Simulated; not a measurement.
# Stretching the Os chain started as a zigzag

Does stretching change the magnetism or the channel count of the Os chain started as a zigzag?

Method: DFT PBE, plane waves, PAW; relaxation of a chain's period, in the first sound run; inputs show where later runs differ.

## (1) The starting structure

The cell holds 2 atoms: 2 Os. Cell: a = 9.000 Å, b = 7.500 Å, c = 4.831 Å, α = 90.0°, β = 90.0°, γ = 90.0°. Vacuum lies along a and b. The structure's axis is c.

## (2) Relaxing the period

Band widths follow the bond lengths, so the chain is relaxed first. The atoms and the third cell vector are free; the box across stays fixed as vacuum. Moments are seeded so that a magnetic state can form if it lies lower. A Fermi-Dirac smearing is set since the result may be a metal. The pressure printed is a third of the stress's trace over the whole box, vacuum included; only the stress along the axis is relaxed.

input.yaml

```yaml
crystal:
  lattice:
    - [9.0, 0.0, 0.0]
    - [0.0, 7.5, 0.0]
    - [0.0, 0.0, 4.8314892281]
  atoms:
    - { symbol: Os, position: [0.428640322, 0.5, 0.0], spin: 1.5 }
    - { symbol: Os, position: [0.571359678, 0.5, 0.5], spin: 1.5 }
magnetization:
  spin_polarized: true
kpoints:
  mp_grid: { grid: [1, 1, 17] }
scf:
  occupations: { method: fermi_dirac, width: 0.05 }
hamiltonian:
  xc: pbe
relax:
  cell: { fix: [a, b, alpha, beta, gamma] }
  max_steps: 60
```

Launch:

```sh
$ dft run input.yaml --threads 4 --pin off --max-ram 8192MiB --backend cpu --events-out ev --progress --plain --runs-dir out
```

Numbers of over 12 decimals in the logs are rounded to 6 here.

Output:

```text
Engine: dft, aarch64-unknown-linux-gnu
Pseudopotentials: kind: paw
Pseudopotential: Os, paw, valence charge 16, recommended cutoff 420 eV (normal), Os.paw
Functional definition: PBE
  parameter kappa = 0.804
  parameter beta = 0.066725
  exchange = pbe_x(kappa = kappa, mu = beta*pi^2/3)
  correlation = pbe_c(beta = beta)
Crystal: 2 atoms, lattice volume = 326.126 Å³
Basis set: ecut = 420 eV, 6367 PW (Γ), exchange–correlation on 128×108×72 points (8 copies of the dense FFT grid, shifted against one another)
Bands: 22, of which v1, the nominal top of the filled ones, is band 16 counted from 1 (15 counted from 0)
Symmetry: 8 space group operations
Space group: Pmma (ITA 51), of the structure as read, at distance tolerance 6.9e-5 Å
Magnetic group: BNS 51.289 (UNI 387), of the structure as read, at distance tolerance 6.9e-5 Å
k-points: 9 of 17
Non-local potential: Os, projectors of the file, l = 0: 3, l = 1: 2, l = 2: 2, l = 3: 1
PAW form: soft (Blöchl's): semilocal exchange-correlation on the pseudo side does not see the compensation charge
PAW one-centre angular grid: Os, 590 points (default); XC on 64 Gauss nodes
Initial density: superposition of atomic densities (neutral atoms: chi_scale 0, normalization atom)
Starting moments: Σ|m| = 3 μB on 2 of 2 sites
Initial wavefunctions: pseudopotential atomic-orbital guess
Functional: x = pbe(κ = 0.804, μ = 0.219515), c = pbe(β = 0.066725)
SCF iter   1: F=—  HF=-22757.675337 eV  |F-HF|=—  |Δ(HF+E_count)|=         —  Δρ=1.21e-2 (↑1.20e-2 ↓1.21e-2)  dr2=1.79e0  dr2_m=2.44e-1  M=2.926 μB ∫|m|=2.932 μB  β_m=0.30  ethr=3.10e-3  ⟨swp⟩=6.3  Hψ=1874  notcnv=0
Mixer restart at iter 1: flushing history
preconditioner: auto → LDOS  [metal: Δε(μ)=0.024 eV  Ē_g=3.313 eV  σ=0.050 eV  W_gap=0.12  n_scr=38 (ndim 8)  ℏωp=8.2 eV  f_vac=0.670  D(μ)=5.73/eV (n_scr^D=34)]
spin=Collinear: LDOS preconditioning applied to the charge; magnetization (m = ρ↑ − ρ↓) channel mixes plain (no charge-response kernel on spin).
SCF iter   2: F=—  HF=-22757.518749 eV  |F-HF|=—  |Δ(HF+E_count)|=   1.57e-1  Δρ=8.61e-3 (↑8.42e-3 ↓8.61e-3)  dr2=5.96e-1  dr2_m=1.40e-1  M=2.984 μB ∫|m|=2.994 μB  β_m=0.52  ethr=3.10e-3  ⟨swp⟩=2.3  Hψ=697  notcnv=0
SCF iter   3: F=—  HF=-22757.649904 eV  |F-HF|=—  |Δ(HF+E_count)|=   1.31e-1  Δρ=3.20e-3 (↑2.69e-3 ↓3.20e-3)  dr2=1.83e-2  dr2_m=1.97e-2  M=3.147 μB ∫|m|=3.189 μB  β_m=0.71  ethr=1.86e-3  ⟨swp⟩=2.2  Hψ=651  notcnv=0
SCF iter   4: F=—  HF=-22757.736111 eV  |F-HF|=—  |Δ(HF+E_count)|=         —  Δρ=4.45e-3 (↑4.45e-3 ↓4.22e-3)  dr2=1.54e-2  dr2_m=4.82e-2  M=3.736 μB ∫|m|=3.785 μB  β_m=0.71  ethr=5.72e-5  ⟨swp⟩=2.6  Hψ=854  notcnv=0
Mixer restart at iter 4: flushing history
SCF iter   5: F=—  HF=-22757.751335 eV  |F-HF|=—  |Δ(HF+E_count)|=   1.52e-2  Δρ=3.49e-3 (↑3.49e-3 ↓3.15e-3)  dr2=7.90e-3  dr2_m=2.85e-2  M=3.999 μB ∫|m|=4.056 μB  β_m=0.44  ethr=4.81e-5  ⟨swp⟩=2.1  Hψ=730  notcnv=0
SCF iter   6: F=—  HF=-22757.769950 eV  |F-HF|=—  |Δ(HF+E_count)|=   1.86e-2  Δρ=2.17e-3 (↑2.17e-3 ↓1.72e-3)  dr2=4.17e-3  dr2_m=9.64e-3  M=4.356 μB ∫|m|=4.428 μB  β_m=0.78  ethr=2.47e-5  ⟨swp⟩=2.2  Hψ=797  notcnv=0
SCF iter   7: F=—  HF=-22757.774831 eV  |F-HF|=—  |Δ(HF+E_count)|=   4.88e-3  Δρ=1.84e-3 (↑1.84e-3 ↓1.82e-3)  dr2=3.00e-3  dr2_m=8.01e-3  M=4.604 μB ∫|m|=4.702 μB  β_m=0.73  ethr=1.30e-5  ⟨swp⟩=2.4  Hψ=808  notcnv=0
SCF iter   8: F=—  HF=-22757.775989 eV  |F-HF|=—  |Δ(HF+E_count)|=   1.16e-3  Δρ=3.80e-4 (↑3.15e-4 ↓3.80e-4)  dr2=1.41e-4  dr2_m=2.99e-4  M=4.547 μB ∫|m|=4.636 μB  β_m=0.87  ethr=9.39e-6  ⟨swp⟩=2.1  Hψ=799  notcnv=0
SCF iter   9: F=—  HF=-22757.776040 eV  |F-HF|=—  |Δ(HF+E_count)|=   5.14e-5  Δρ=6.37e-5 (↑5.30e-5 ↓6.37e-5)  dr2=1.05e-5  dr2_m=7.70e-6  M=4.536 μB ∫|m|=4.622 μB  β_m=0.81  ethr=4.42e-7  ⟨swp⟩=2.3  Hψ=686  notcnv=0
SCF iter  10: F=—  HF=-22757.776044 eV  |F-HF|=—  |Δ(HF+E_count)|=   4.44e-6  Δρ=4.48e-5 (↑4.48e-5 ↓3.94e-5)  dr2=1.85e-6  dr2_m=4.45e-6  M=4.537 μB ∫|m|=4.622 μB  β_m=0.91  ethr=3.27e-8  ⟨swp⟩=2.2  Hψ=634  notcnv=0
SCF iter  11: F=—  HF=-22757.776048 eV  |F-HF|=—  |Δ(HF+E_count)|=   3.58e-6  Δρ=1.41e-5 (↑1.12e-5 ↓1.41e-5)  dr2=2.06e-7  dr2_m=3.43e-7  M=4.538 μB ∫|m|=4.624 μB  β_m=0.93  ethr=5.78e-9  ⟨swp⟩=2.0  Hψ=660  notcnv=0
SCF iter  12: F=—  HF=-22757.776048 eV  |F-HF|=—  |Δ(HF+E_count)|=   1.87e-7  Δρ=1.41e-5 (↑1.41e-5 ↓1.26e-5)  dr2=1.65e-7  dr2_m=4.23e-7  M=4.538 μB ∫|m|=4.624 μB  β_m=0.97  ethr=6.45e-10  ⟨swp⟩=2.4  Hψ=737  notcnv=0
SCF iter  13: F=—  HF=-22757.776048 eV  |F-HF|=—  |Δ(HF+E_count)|=   1.81e-7  Δρ=1.33e-6 (↑7.35e-7 ↓1.33e-6)  dr2=3.98e-9  dr2_m=2.00e-9  M=4.539 μB ∫|m|=4.624 μB  β_m=0.98  ethr=5.16e-10  ⟨swp⟩=2.0  Hψ=683  notcnv=0
SCF iter  14: F=-22757.776048 eV  HF=-22757.776048 eV  |F-HF|=2.36e-10  |Δ(HF+E_count)|=   2.54e-9  Δρ=7.72e-7 (↑7.72e-7 ↓7.12e-7)  dr2=1.46e-9  dr2_m=9.67e-10  M=4.539 μB ∫|m|=4.624 μB  ethr=1.24e-11  ⟨swp⟩=1.1  Hψ=1170  notcnv=0
SCF 1 converged in 14 iterations: F = -22757.776048 eV  dr2 = 1.46e-9
  greatest PAW one-centre occupation: 1.000 electrons in one spin orbital (limit 2), on the Os atom at site 1 (counted from 0), in its partial waves of l = 1
relax step   1: F+E_penalty+E_count = -22757.77604831 eV  Δ(F+E_penalty+E_count) = +0.000e0 eV  max|allowed force component| = 2.509e0 eV/Å  Δτ_max = 0.0000 Å  P = -3.170 GPa  Ω = 326.126 Å³  fix = [a, b, alpha, beta, gamma]  reactions: a -1.633, b -0.107 GPa  (14 SCF iters, dr2 threshold 1.00e-7 eV, accepted)
Crystal: 2 atoms, lattice volume = 316.029 Å³
Basis set: ecut = 420 eV, 6161 PW (Γ), exchange–correlation on 128×108×72 points (8 copies of the dense FFT grid, shifted against one another)
Initial density: handed on by an earlier stage of this run
Starting moments: Σ|m| = 3 μB on 2 of 2 sites; this step starts from the density that it was given
Initial wavefunctions: those handed on with the density
iter 1 solved again at ethr=4.94e-4 eV; its pass at ethr=3.10e-3 eV (dr2=1.58e-1 eV) is discarded
SCF iter   1: F=—  HF=-22758.861421 eV  |F-HF|=—  |Δ(HF+E_count)|=         —  Δρ=1.35e-2 (↑1.35e-2 ↓1.11e-2)  dr2=1.59e-1  dr2_m=3.57e-1  M=3.648 μB ∫|m|=3.684 μB  β_m=0.30  ethr=4.94e-4  ⟨swp⟩=1.0  Hψ=2343  notcnv=0
preconditioner: auto → LDOS  [metal: Δε(μ)=0.031 eV  Ē_g=3.799 eV  σ=0.050 eV  W_gap=0.15  n_scr=38 (ndim 8)  ℏωp=8.4 eV  f_vac=0.704  D(μ)=6.24/eV (n_scr^D=38)]
spin=Collinear: LDOS preconditioning applied to the charge; magnetization (m = ρ↑ − ρ↓) channel mixes plain (no charge-response kernel on spin).
[...]
relax step   6: F+E_penalty+E_count = -22761.18270707 eV  Δ(F+E_penalty+E_count) = -1.844e-1 eV  max|allowed force component| = 2.597e0 eV/Å  Δτ_max = 0.0433 Å  P = +1.414 GPa  Ω = 252.365 Å³  energy of the carried Pulay correction = +2.469e-3 eV  fix = [a, b, alpha, beta, gamma]  reactions: a +1.843, b -0.152 GPa  (10 SCF iters, dr2 threshold 2.00e-7 eV, accepted)
relax step   7: F+E_penalty+E_count = -22761.26117488 eV  Δ(F+E_penalty+E_count) = -7.847e-2 eV  max|allowed force component| = 9.353e-1 eV/Å  Δτ_max = 0.0823 Å  P = -0.338 GPa  Ω = 246.910 Å³  energy of the carried Pulay correction = +2.677e-3 eV  fix = [a, b, alpha, beta, gamma]  reactions: a -0.823, b -0.168 GPa  (15 SCF iters, dr2 threshold 2.00e-7 eV, accepted)
relax step   8: F+E_penalty+E_count = -22761.29662296 eV  Δ(F+E_penalty+E_count) = -3.545e-2 eV  max|allowed force component| = 1.765e-1 eV/Å  Δτ_max = 0.0342 Å  P = -0.117 GPa  Ω = 251.594 Å³  energy of the carried Pulay correction = +2.498e-3 eV  fix = [a, b, alpha, beta, gamma]  reactions: a -0.183, b -0.157 GPa  (18 SCF iters, dr2 threshold 2.00e-7 eV, accepted)
relax step   9: F+E_penalty+E_count = -22761.29651446 eV  Δ(F+E_penalty+E_count) = +1.085e-4 eV  max|allowed force component| = 1.326e-1 eV/Å  Δτ_max = 0.0078 Å  P = -0.068 GPa  Ω = 252.691 Å³  energy of the carried Pulay correction = +2.457e-3 eV  fix = [a, b, alpha, beta, gamma]  (10 SCF iters, dr2 threshold 2.00e-7 eV, rejected (line search))
relax step  10: F+E_penalty+E_count = -22761.29728233 eV  Δ(F+E_penalty+E_count) = -6.594e-4 eV  max|allowed force component| = 2.752e-3 eV/Å  Δτ_max = 0.0040 Å  P = -0.072 GPa  Ω = 252.046 Å³  energy of the carried Pulay correction = +2.481e-3 eV  fix = [a, b, alpha, beta, gamma]  reactions: a -0.045, b -0.156 GPa  (11 SCF iters, accepted)
Basis set: ecut = 420 eV, 4935 PW (Γ), exchange–correlation on 128×108×50 points (8 copies of the dense FFT grid, shifted against one another)
Initial wavefunctions: pseudopotential atomic-orbital guess (no wavefunctions were taken with the density)
iter 1 solved again at ethr=8.15e-7 eV; its pass at ethr=3.10e-3 eV (dr2=2.61e-4 eV) is discarded
SCF iter   1: F=—  HF=-22761.294587 eV  |F-HF|=—  |Δ(HF+E_count)|=         —  Δρ=1.07e-4 (↑1.07e-4 ↓1.07e-4)  dr2=1.77e-5  dr2_m=5.48e-13  M=0.000 μB ∫|m|=0.000 μB  β_m=0.65  ethr=8.15e-7  ⟨swp⟩=3.0  Hψ=2860  notcnv=0
preconditioner: auto → LDOS  [metal: Δε(μ)=0.117 eV  Ē_g=4.719 eV  σ=0.050 eV  W_gap=0.44  n_scr=8 (ndim 8)  ℏωp=9.4 eV  f_vac=0.684  D(μ)=2.87/eV (n_scr^D=10)]
spin=Collinear: LDOS preconditioning applied to the charge; magnetization (m = ρ↑ − ρ↓) channel mixes plain (no charge-response kernel on spin).
SCF iter   2: F=—  HF=-22761.294459 eV  |F-HF|=—  |Δ(HF+E_count)|=   1.28e-4  Δρ=3.76e-5 (↑3.76e-5 ↓3.76e-5)  dr2=3.13e-6  dr2_m=1.76e-13  M=0.000 μB ∫|m|=0.000 μB  β_m=0.56  ethr=5.53e-8  ⟨swp⟩=2.8  Hψ=686  notcnv=0
SCF iter   3: F=—  HF=-22761.294461 eV  |F-HF|=—  |Δ(HF+E_count)|=   1.70e-6  Δρ=1.05e-5 (↑1.05e-5 ↓1.05e-5)  dr2=5.73e-7  dr2_m=7.49e-14  M=0.000 μB ∫|m|=0.000 μB  β_m=0.77  ethr=9.78e-9  ⟨swp⟩=1.0  Hψ=396  notcnv=0
SCF iter   4: F=—  HF=-22761.294462 eV  |F-HF|=—  |Δ(HF+E_count)|=   3.45e-7  Δρ=1.53e-6 (↑1.53e-6 ↓1.52e-6)  dr2=2.17e-8  dr2_m=6.16e-14  M=0.000 μB ∫|m|=0.000 μB  β_m=0.73  ethr=1.79e-9  ⟨swp⟩=2.3  Hψ=596  notcnv=0
SCF iter   5: F=—  HF=-22761.294462 eV  |F-HF|=—  |Δ(HF+E_count)|=   1.76e-8  Δρ=4.61e-7 (↑4.61e-7 ↓4.58e-7)  dr2=2.50e-9  dr2_m=3.18e-14  M=0.000 μB ∫|m|=0.000 μB  β_m=0.76  ethr=6.77e-11  ⟨swp⟩=2.3  Hψ=639  notcnv=0
SCF iter   6: F=—  HF=-22761.294462 eV  |F-HF|=—  |Δ(HF+E_count)|=   1.54e-9  Δρ=1.52e-7 (↑1.52e-7 ↓1.51e-7)  dr2=2.80e-10  dr2_m=2.50e-14  M=0.000 μB ∫|m|=0.000 μB  β_m=0.72  ethr=7.82e-12  ⟨swp⟩=2.0  Hψ=540  notcnv=0
SCF iter   7: F=—  HF=-22761.294462 eV  |F-HF|=—  |Δ(HF+E_count)|=  2.47e-10  Δρ=3.85e-8 (↑3.85e-8 ↓3.77e-8)  dr2=1.60e-11  dr2_m=1.71e-14  M=0.000 μB ∫|m|=0.000 μB  β_m=0.83  ethr=1.00e-12  ⟨swp⟩=2.0  Hψ=542  notcnv=0
SCF iter   8: F=-22761.294462 eV  HF=-22761.294462 eV  |F-HF|=3.64e-12  |Δ(HF+E_count)|=  4.00e-11  Δρ=9.95e-9 (↑9.95e-9 ↓9.10e-9)  dr2=8.32e-13  dr2_m=8.79e-15  M=0.000 μB ∫|m|=0.000 μB  ethr=1.00e-12  ⟨swp⟩=4.1  Hψ=1550  notcnv=0
the starting moments were not kept: the SCF closed with an absolute magnetisation of 3.2e-6 μB, where they sum to 3 μB in size (2 sites). That is at most 0.1 of that sum. Measured as dr2_m measures the in/out step, that magnetisation stands 2.2e-12 eV from none, at or under the dr2_threshold of 2.0e-11 eV: it is no larger than a step whose dr2_m would equal this threshold.
SCF 11 converged in 8 iterations: F = -22761.294462 eV  dr2 = 8.32e-13
relax step  11: F+E_penalty+E_count = -22761.29446156 eV  Δ(F+E_penalty+E_count) = +2.821e-3 eV  max|allowed force component| = 2.569e-3 eV/Å  Δτ_max = 0.0000 Å  P = -0.073 GPa  Ω = 252.046 Å³  fix = [a, b, alpha, beta, gamma]  reactions: a -0.044, b -0.155 GPa  stress off target by 1.96e-2 GPa on what of the cell is left free  SCF on the basis re-selected at this cell (its energy is not comparable with the rows above)  (8 SCF iters)
basis re-selected at this cell: Δ(F+E_penalty+E_count) = +2.821e-3 eV, ΔP = -0.001 GPa vs the last step (what re-selecting the basis moved, of the pressure what is left beyond the Pulay correction that the steps carried, after the strain that the cell walked since its last selection, with what the two solves' SCF thresholds leave and, on support functions, any second-order correction that the steps lacked; it is no measure of the basis error at this ecutwfc). The dense FFT grid was sized anew with the basis: this SCF ran on 64×54×25 points, the steps before it on 64×54×36, so part of this shift can come from that change (see relax.cell in the input reference). [rest of the remark cut]
SCF converged after 8 iterations
Magnetization: 0.0000 μB (16.0000 up, 16.0000 down)
Absolute magnetization: 0.0000 μB (∫|ρ↑−ρ↓|, with the PAW one-centre terms)
Spin contamination: 0.0000 ħ² per cell (⟨S²⟩ above its minimum at these occupations)
Per-site moments (μB) at R_I (Å): [(8.948281404476117e-7, 0.922314), (8.948281405236325e-7, 0.922314)]
Free energy (F): -22761.294462 eV
Harris-Foulkes:  -22761.294462 eV  (|F-HF|=3.64e-12)
Internal energy: -22761.269728 eV  (E = F + TS)
E sigma→0 (E₀):  -22761.282095 eV
Entropy (-TS):   -0.024734 eV (-12.367 meV/atom)
Fermi energy:    -0.866960 eV
--- Per-component energies (eV) ---
  E_band       = -962.239621
  E_kinetic    = 1119.987463
  E_local      = -8798.919354  (includes V_loc(G=0)·N_el)
  E_nonlocal   = 1.301204
  E_hartree    = 3846.388578
  E_xc         = -525.489263
  E_vxc        = -556.906785  (∫ρ·V_xc dr)
  E_paw        = -18024.668228  (= ΣΔE_a)
  E_vpaw       = -420.479106  (= ΣTr[D̂ρ^β])
  E_aug_tail   = -0.000139  (compensation charges beyond the density's cutoff)
  E_ewald      = -379.869988
  E_smearing   = -0.024734  (= −TS)
  E_closure    = 0.000000  (closes the sum)
  Σ components = -22761.294462   (vs F -22761.294462, Δ=0.00e0)
--- Forces (eV/Å), atoms counted from 1 ---
  atom   1  Os     0.00256916     0.00000000    -0.00000000
  atom   2  Os    -0.00256916    -0.00000000     0.00000000
  max |Σ_I F_I| component: 5.05e-29 eV/Å
--- Stress (GPa, compression-positive) ---
       -0.043811      -0.000000      -0.000000
       -0.000000      -0.155140      -0.000000
       -0.000000      -0.000000      -0.019600
  P = ⅓ Tr σ = -0.0729 GPa (-0.729 kbar)
--- Relaxed structure (10 steps of the walk, 9 accepted, 1 SCFs on fresh bases) ---
  F+E_penalty+E_count = -22761.29446156 eV   max|allowed force component| = 2.569e-3 eV/Å   (the final SCF, on the basis selected at the relaxed cell)
  cell:  # Å, volume = 252.0460 Å³
    - [9.0, 0, 0]
    - [0, 7.5, 0]
    - [0, 0, 3.734015]
  atoms:
    - { symbol: Os, position: [0.431651, 0.5, 0] }
    - { symbol: Os, position: [0.568349, 0.5, 0.500000] }
```

The job ended after 27 s (4 threads of Arm Neoverse V2, shared host; peak memory 0.62 GiB).

The steps of the relaxation:

| step | energy less that of the first step (eV) | largest force component (eV/Å) | pressure (GPa) | volume (Å³) |
| --- | --- | --- | --- | --- |
| 1 | 0.0000 | 2.5089 | -3.17 | 326.13 |
| 2 | -1.2254 | 0.7007 | -2.52 | 316.03 |
| 3 | -1.8698 | 0.7500 | -1.87 | 300.12 |
| 4 | -2.5830 | 2.4912 | -1.09 | 284.19 |
| 5 | -3.2223 | 1.9595 | -2.36 | 268.24 |
| 6 | -3.4067 | 2.5966 | 1.41 | 252.37 |
| 7 | -3.4851 | 0.9353 | -0.34 | 246.91 |
| 8 | -3.5206 | 0.1765 | -0.12 | 251.59 |
| 9 | -3.5205 | 0.1326 | -0.07 | 252.69 |
| 10 | -3.5212 | 0.0028 | -0.07 | 252.05 |
| 11* | -3.5184 | 0.0026 | -0.07 | 252.05 |

Relaxation steps marked * repeat the geometry before them on a plane-wave basis chosen anew for their cell, so energy and pressure can jump there. Relaxation step 9 was tried and not accepted.

Forces are held to the 8 operations that the run works with; a distortion that breaks them can't arise in this run.

```
cell as run  before  after   change
      c (Å)   4.831  3.734  -22.7 %
```

The atoms that moved most (Å, along periodic axes as changes of fractional coordinates times the final cell, across vacuum about the mean position):

| atom | dx | dy | dz | length |
| --- | --- | --- | --- | --- |
| Os1 | 0.027 | 0.000 | 0.000 | 0.027 |
| Os2 | -0.027 | 0.000 | 0.000 | 0.027 |

The relaxed structure:

```
Os
1.0
     9.00000    0.00000    0.00000
     0.00000    7.50000    0.00000
     0.00000    0.00000    3.73401
Os
2
Direct
  0.43165 0.50000 0.00000
  0.56835 0.50000 0.50000
```

Numbers from this step:

| Quantity | Value |
| --- | --- |
| energy at zero smearing | -22761.2821 eV |
| cell length along the wire | 3.734 Å |

The cell's length comes to 3.734 Å with no moment. That is -23 % against the start, more than a small adjustment.

(Continued in part 2 of 4.)

[Logs are printed without paths, hosts, clocks, repeated set-up lines and the standing remarks that a program may print on its own settings, such as how far it seeks lower states.]

[Hosts, paths, dates, database ids (printed as entryN), source tags and the programs' standing remarks are cut or masked in the printed files.]
